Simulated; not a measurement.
**MoS2/WS2 (heterobilayer): band gap by G0W0 on PBEsol**

Wanted: the fundamental gap of MoS2/WS2 (heterobilayer) with a many-body correction, and what it costs.

Main program and level: unnamed code; PBEsol, then G0W0 on it, plane waves, PAW.

### 1. The structure

The cell holds 6 atoms: 1 Mo, 4 S and 1 W. Its edges and angles: a = 3.119 Å, b = 3.119 Å, c = 41.100 Å, α = 90.0°, β = 90.0°, γ = 120.0°. Regions: layer 1 (MoS2), 3 atoms (1 Mo and 2 S); layer 2 (WS2), 3 atoms (1 W and 2 S). Vacuum lies along c.

The structure was relaxed with PBEsol-D3(BJ). The runs that relaxed it are not among those shown. Spin-orbit coupling is left out unless a step names it. The default PAW set here is soft_1. Its files were made with PBE; for other functionals the partial waves and projectors stay those of PBE. The Coulomb interaction is cut off across the vacuum.

### 2. Bands along the symmetry lines

Levels along a band path, at the cheap level, show where the edges lie and whether the meshes to come will hold them.

This step: DFT, PBEsol, plane waves, PAW.

The input, input.yaml:

```yaml
crystal:
  lattice:
    - [3.1191152314, 0.0, 0.0]
    - [-1.5595576157, 2.7012330277, 0.0]
    - [0.0, 0.0, 41.1]
  atoms:
    - { symbol: Mo, position: [0.3333333333, 0.6666666667, 0.4289241179] }
    - { symbol: S, position: [0.6666666667, 0.3333333333, 0.4668383711] }
    - { symbol: S, position: [0.6666666667, 0.3333333333, 0.3908891087] }
    - { symbol: W, position: [0.6666666667, 0.3333333333, 0.5708371554] }
    - { symbol: S, position: [0.0, 0.0, 0.6091108913] }
    - { symbol: S, position: [0.0, 0.0, 0.5325929808] }
  periodic: [true, true, false]
kpoints:
  mp_grid: { grid: [9, 9, 1] }
  band_path:
    path:
      - [0, 0, 0]
      - [0.5, 0, 0]
      - [0.3333333333333, 0.3333333333333, 0]
      - [0, 0, 0]
    npoints: 10
hamiltonian:
  xc: pbesol
  pseudopotentials: { kind: paw, paw: { folder: "./paw" } }
scf:
  occupations: { method: fermi_dirac, width: 0.02 }
  n_extra_bands: 6
output:
  eigenvalues: true
  write_density: true
  write_potential: true
  elf: true
  volumetric_format: npy
```

Started as:

```
> dft run input.yaml --threads 3 --pin off --max-ram 92160MiB --backend cuda --events-out ev --progress --plain --runs-dir out --devices 1 --max-vram 13GiB
```

Numbers of over 12 decimals in the logs are rounded to 6 here.

The log of the run:

```text
Warning: <dir> the record states the generating functional pbe (its physics header spells it `PBE`), which answers neither for hamiltonian.xc's functional nor for the pbesol family's — results may be inconsistent (PPs are generated against a specific XC)
Warning: <dir> the record states the generating functional pbe (its physics header spells it `PBE`), which answers neither for hamiltonian.xc's functional nor for the pbesol family's — results may be inconsistent (PPs are generated against a specific XC)
Warning: <dir> the record states the generating functional pbe (its physics header spells it `PBE`), which answers neither for hamiltonian.xc's functional nor for the pbesol family's — results may be inconsistent (PPs are generated against a specific XC)
scf.n_extra_bands = 6 over 26 filled bands (N_el = 52.0): the run solves 32 bands
GPUs: using 1 of 1 available (devices: 1).
Engine: dft, x86_64-unknown-linux-gnu
Pseudopotentials: kind: paw
Pseudopotential: Mo, paw, valence charge 14, recommended cutoff 420 eV (normal), <dir>
Pseudopotential: S, paw, valence charge 6, recommended cutoff 420 eV (normal), <dir>
Pseudopotential: W, paw, valence charge 14, recommended cutoff 420 eV (normal), <dir>
Functional definition: PBEsol
  exchange = pbesol_x
  correlation = pbesol_c
device memory: the entry about to start is reckoned to put 3.0 GiB on a device that reports 34.4 GiB free (of which the cap on the GPU budget leaves the run 13.0 GiB)
GPU FFT provider: cuFFT
GPU libraries: cuBLAS 13.8.2, cuFFT 12.4.0, cuSOLVER 12.3.4
Crystal: 6 atoms, lattice volume = 346.286 Å³
Basis set: ecut = 420 eV, 6713 PW (Γ)
Bands: 32, of which v1, the nominal top of the filled ones, is band 26 counted from 1 (25 counted from 0)
Symmetry: 6 space group operations
Space group: P3m1 (ITA 156), of the structure as read, at distance tolerance 7.0e-5 Å
k-points: 12 of 81 (time reversal used)
Non-local potential: Mo, projectors of the file, l = 0: 3, l = 1: 2, l = 2: 2, l = 3: 1
Non-local potential: S, projectors of the file, l = 0: 2, l = 1: 2, l = 2: 1
Non-local potential: W, projectors of the file, l = 0: 3, l = 1: 2, l = 2: 2, l = 3: 1
PAW form: soft (Blöchl's): semilocal exchange-correlation on the pseudo side does not see the compensation charge
PAW frozen core: Mo, regenerated for the run's functional, and the local potential with it (the file was generated under x = pbe(κ = 0.804, μ = 0.219515), c = pbe(β = 0.066725))
PAW frozen core: S, regenerated for the run's functional, and the local potential with it (the file was generated under x = pbe(κ = 0.804, μ = 0.219515), c = pbe(β = 0.066725))
PAW frozen core: W, regenerated for the run's functional, and the local potential with it (the file was generated under x = pbe(κ = 0.804, μ = 0.219515), c = pbe(β = 0.066725))
PAW one-centre angular grid: Mo, 590 points (default); XC on 64 Gauss nodes
PAW one-centre angular grid: S, 110 points (default); XC on 64 Gauss nodes
PAW one-centre angular grid: W, 590 points (default); XC on 64 Gauss nodes
Initial wavefunctions: pseudopotential atomic-orbital guess
GPU buffer pool allocated for 165888 grid points (all kernels)
GPU transforms: local potential and band sums: pruned to the plane-wave sphere, on 24×24×288
Functional: x = pbesol(κ = 0.804, μ = 0.123457), c = pbesol(β = 0.046)
SCF iter   1: F=—  HF=-18702.009227 eV  |F-HF|=—  |Δ(HF+E_count)|=         —  Δρ=3.76e-2  dr2=6.76e0  ethr=3.10e-3  ⟨swp⟩=19.5  Hψ=3583  notcnv=0
preconditioner: auto → Resta (q_TF=auto, 1.989 Å⁻¹)  ε∞=2.9  [insulator: Δε(μ)=0.963 eV  Ē_g=8.798 eV  σ=0.020 eV  W_gap=1.00  n_scr=26 (ndim 8)  ℏωp=12.0 eV  f_vac=0.689  D(μ)=0.00/eV (n_scr^D=0)  ε∞_Penn≈2.9  vacuum switching on, ρ_ref=5.6e-3 e/Å³]
SCF iter   2: F=—  HF=-18700.816011 eV  |F-HF|=—  |Δ(HF+E_count)|=    1.19e0  Δρ=2.06e-2  dr2=4.20e0  ethr=3.10e-3  ⟨swp⟩=4.6  Hψ=1111  notcnv=0  defer=12
preconditioner: auto → LDOS  [insulator: Δε(μ)=0.077 eV  Ē_g=8.103 eV  σ=0.020 eV  W_gap=0.73  n_scr=26 (ndim 8)  ℏωp=12.0 eV  f_vac=0.689  D(μ)=0.38/eV (n_scr^D=4)  ε∞_Penn≈3.2  β→1.0]
SCF iter   3: F=—  HF=-18700.589217 eV  |F-HF|=—  |Δ(HF+E_count)|=   2.27e-1  Δρ=1.22e-2  dr2=2.46e0  ethr=3.10e-3  ⟨swp⟩=5.2  Hψ=1113  notcnv=0  defer=12
SCF iter   4: F=—  HF=-18700.404772 eV  |F-HF|=—  |Δ(HF+E_count)|=   1.84e-1  Δρ=7.93e-3  dr2=2.18e0  ethr=3.10e-3  ⟨swp⟩=4.1  Hψ=714  notcnv=0  defer=12
SCF iter   5: F=—  HF=-18700.209316 eV  |F-HF|=—  |Δ(HF+E_count)|=   1.95e-1  Δρ=3.25e-3  dr2=9.37e-2  ethr=3.10e-3  ⟨swp⟩=3.9  Hψ=649  notcnv=0
SCF iter   6: F=—  HF=-18700.237374 eV  |F-HF|=—  |Δ(HF+E_count)|=   2.81e-2  Δρ=3.10e-3  dr2=1.91e-1  ethr=1.80e-4  ⟨swp⟩=4.6  Hψ=973  notcnv=0  defer=24
SCF iter   7: F=—  HF=-18700.221883 eV  |F-HF|=—  |Δ(HF+E_count)|=   1.55e-2  Δρ=1.57e-3  dr2=5.50e-2  ethr=1.80e-4  ⟨swp⟩=5.3  Hψ=1271  notcnv=0
SCF iter   8: F=—  HF=-18700.215844 eV  |F-HF|=—  |Δ(HF+E_count)|=   6.04e-3  Δρ=8.08e-4  dr2=9.01e-3  ethr=1.06e-4  ⟨swp⟩=4.3  Hψ=748  notcnv=0
SCF iter   9: F=—  HF=-18700.214525 eV  |F-HF|=—  |Δ(HF+E_count)|=   1.32e-3  Δρ=2.53e-4  dr2=3.39e-4  ethr=1.73e-5  ⟨swp⟩=3.4  Hψ=863  notcnv=0
SCF iter  10: F=—  HF=-18700.214525 eV  |F-HF|=—  |Δ(HF+E_count)|=   1.61e-7  Δρ=1.04e-4  dr2=4.29e-5  ethr=6.52e-7  ⟨swp⟩=3.2  Hψ=872  notcnv=0
SCF iter  11: F=—  HF=-18700.214847 eV  |F-HF|=—  |Δ(HF+E_count)|=   3.22e-4  Δρ=3.06e-5  dr2=8.95e-6  ethr=8.25e-8  ⟨swp⟩=3.4  Hψ=867  notcnv=0
SCF iter  12: F=—  HF=-18700.214846 eV  |F-HF|=—  |Δ(HF+E_count)|=   1.19e-6  Δρ=1.14e-5  dr2=1.42e-6  ethr=1.72e-8  ⟨swp⟩=3.1  Hψ=758  notcnv=0
SCF iter  13: F=—  HF=-18700.214846 eV  |F-HF|=—  |Δ(HF+E_count)|=   2.36e-8  Δρ=6.58e-6  dr2=5.46e-7  ethr=2.73e-9  ⟨swp⟩=3.2  Hψ=766  notcnv=0
SCF iter  14: F=-18700.214846 eV  HF=-18700.214846 eV  |F-HF|=5.24e-8  |Δ(HF+E_count)|=   4.29e-8  Δρ=2.84e-6  dr2=6.94e-8  ethr=1.92e-10  ⟨swp⟩=5.7  Hψ=1676  notcnv=0
SCF 1 converged in 14 iterations: F = -18700.214846 eV  dr2 = 6.94e-8
  greatest PAW one-centre occupation: 0.999 electrons in one spin orbital (limit 2), on the W atom at site 3 (counted from 0), in its partial waves of l = 0
device memory: the entry about to start is reckoned to put 3.9 GiB on a device that reports 36.8 GiB free (of which the cap on the GPU budget leaves the run 13.0 GiB)
NSCF: frozen V_eff on 31 k-points
WARN: The output density's exchange-correlation potential varies sharply where the density is thin. Do not read a vacuum level from v_tot or v_xc, or from such a field of the output density. On a cell that repeats whose density bears no net charge and no dipole along the vacuum's axis use v_es (v_loc + v_h of the components); under efield.dipole_correction with no amplitude use v_es + v_field, which holds any externa [...]
SCF converged after 14 iterations
Free energy (F): -18700.214846 eV
Harris-Foulkes:  -18700.214846 eV  (|F-HF|=5.24e-8)
Internal energy: -18700.214846 eV  (E = F + TS)
E sigma→0 (E₀):  -18700.214846 eV
Fermi energy:    -4.608084 eV
--- Per-component energies (eV) ---
  E_band       = -1200.904819
  E_kinetic    = 1273.137546
  E_local      = -196194.909983  (includes V_loc(G=0)·N_el)
  E_nonlocal   = 266.209882
  E_hartree    = 97301.497858
  E_xc         = -796.195794
  E_vxc        = -784.692905  (∫ρ·V_xc dr)
  E_paw        = -13974.558705  (= ΣΔE_a)
  E_vpaw       = -363.672557  (= ΣTr[D̂ρ^β])
  E_aug_tail   = 0.000195  (compensation charges beyond the density's cutoff)
  E_ewald      = 93423.925199
  E_core_change = 0.678955  (= ΣΔE_core)
  E_smearing   = -0.000000  (= −TS)
  E_closure    = 0.000000  (closes the sum)
  Σ components = -18700.214846   (vs F -18700.214846, Δ=0.00e0)
--- Band table (eV; the first three rows and the last of 12) ---
  k-point 0: bands = [... 22 lower, -7.3003, -7.2278, -6.2346, -5.1743, -2.9837, -2.9837, -2.7530, -2.7530, ... 2 higher]
  k-point 1: bands = [... 22 lower, -7.2529, -6.7837, -6.2607, -5.5379, -3.1720, -3.1299, -2.9757, -2.9686, ... 2 higher]
  k-point 2: bands = [... 22 lower, -7.5383, -6.9657, -6.6251, -6.4329, -3.7614, -3.3516, -3.3039, -3.0552, ... 2 higher]
  k-point 11: bands = [... 22 lower, -8.3161, -8.0384, -5.8546, -5.8062, -3.9931, -3.7438, -2.9004, -2.6423, ... 2 higher]
```

Elapsed: 14 s, on 1 × NVIDIA H100 80GB HBM3 (shared by 6 runs) with 3 threads of AMD EPYC 7R13 (Zen 3), shared host; peak memory 1 GiB; 6.7 s of CPU time.

Reading the cycles: dr2 is the Hartree energy of the density residual (eV), the measure of convergence; HF is the Harris–Foulkes estimate of the energy, which meets the free energy F at convergence.

This step gave:

| Property | Result |
| --- | --- |
| filled bands | 26 |
| gap | 1.106 eV |
| valence top at | Γ |
| conduction bottom at | k = (0.167, 0.167, 0.000) |
| least direct gap | 1.813 eV |
| cell height | 41.10 Å |
| thickness between outer atoms | 8.969 Å |
| ionisation potential (top face) | 5.090 eV |
| electron affinity (top face) | 3.983 eV |

The gap is indirect, with the least direct gap 0.71 eV higher.

The electronic bands at the labelled points (eV, zero at the top of the highest nominally filled band):

| point | band 23 | band 24 | band 25 | band 26 | band 27 | band 28 | band 29 | band 30 |
| --- | --- | --- | --- | --- | --- | --- | --- | --- |
| Γ | -2.13 | -2.05 | -1.06 | 0.00 | 2.19 | 2.19 | 2.42 | 2.42 |
| halfway | -2.40 | -1.90 | -1.62 | -1.45 | 1.40 | 1.75 | 1.90 | 2.07 |
| M | -1.81 | -1.63 | -1.52 | -1.38 | 1.78 | 2.29 | 2.51 | 2.74 |
| halfway | -2.87 | -2.59 | -1.08 | -0.97 | 1.64 | 2.13 | 2.56 | 2.76 |
| K | -3.14 | -2.86 | -0.68 | -0.63 | 1.18 | 1.43 | 2.27 | 2.53 |
| halfway | -2.04 | -1.69 | -1.55 | -1.51 | 1.11 | 1.51 | 1.94 | 2.12 |
| Γ | -2.13 | -2.05 | -1.06 | 0.00 | 2.19 | 2.19 | 2.42 | 2.42 |

Valence density in the ca plane at fractional y = 0.333, with atoms of S and W within 0.2 Å of it. It is the smooth field of the valence electrons, not physical close to the nuclei.

Ten steps, logarithmic in the rise over the least value, from '0' (0.0 e/Å³) to '9' (5.5 e/Å³), each cell a mean:
```
00000000000000001345665444556653222344567764
00000000000000002466665434566665311234699985
00000000000000002466466434564565311234799985
00000000000000002466665434566664312234689975
00000000000000001245555444455543222344567754
00000000000000000123444555444332123455444444
00000000000000000112334565433221123455443344
00000000000000000123444455444432123455444444
```
Columns run along c (16.0 Å, from fractional 0.22 to 0.60 of the cell), rows up along a (3.1 Å). Atoms in or near the plane, at fractional coordinates: S at (0.47, 0.67), S at (0.39, 0.67), W at (0.57, 0.67).

Electrostatic potential energy in the ca plane at fractional y = 0.333, with atoms of S and W within 0.2 Å of it. With pseudopotentials it is smooth inside the atoms' cores, unlike the true potential.

Values in eV, 5 rows by 16 columns, each cell a mean:
```
 -5 -33 -14  -9 -31 -14  -2  -6 -32 -33  -6  -2   0   0   0   0
-10 -44 -22  -9 -43 -26  -1  -6 -43 -44  -6  -1   0   0   0   0
 -5 -33 -14  -9 -32 -14  -2  -6 -32 -33  -6  -2   0   0   0   0
 -1  -5 -12 -18  -7  -3  -3 -11 -10 -10 -11  -3   0   0   0   0
 -1  -5 -12 -18  -6  -2  -3 -11  -9  -9 -11  -4   0   0   0   0
```
Columns run along c (16.0 Å, from fractional 0.36 to 0.75 of the cell; values clipped at the 3rd and 97th percentile), rows up along a (3.1 Å). Atoms in or near the plane, at fractional coordinates: S at (0.47, 0.67), S at (0.39, 0.67), W at (0.57, 0.67).

(Part 1 of 2 ends here.)

[Paths, hosts, dates, memory and timing lines, banners, echoed tables and standing remarks are left out of the program output.]

[Logs are printed without paths, hosts, clocks, repeated set-up lines and the standing remarks that a program may print on its own settings, such as how far it seeks lower states.]

[Runs of the session that timed out or met a known fault of the program may be left out.]

[Cells called generated may have been cut or substituted from an entry of the Crystallography Open Database or the Materials Project.]

[Hosts, paths, dates, database ids (printed as entryN), source tags and the programs' standing remarks are cut or masked in the printed files.]
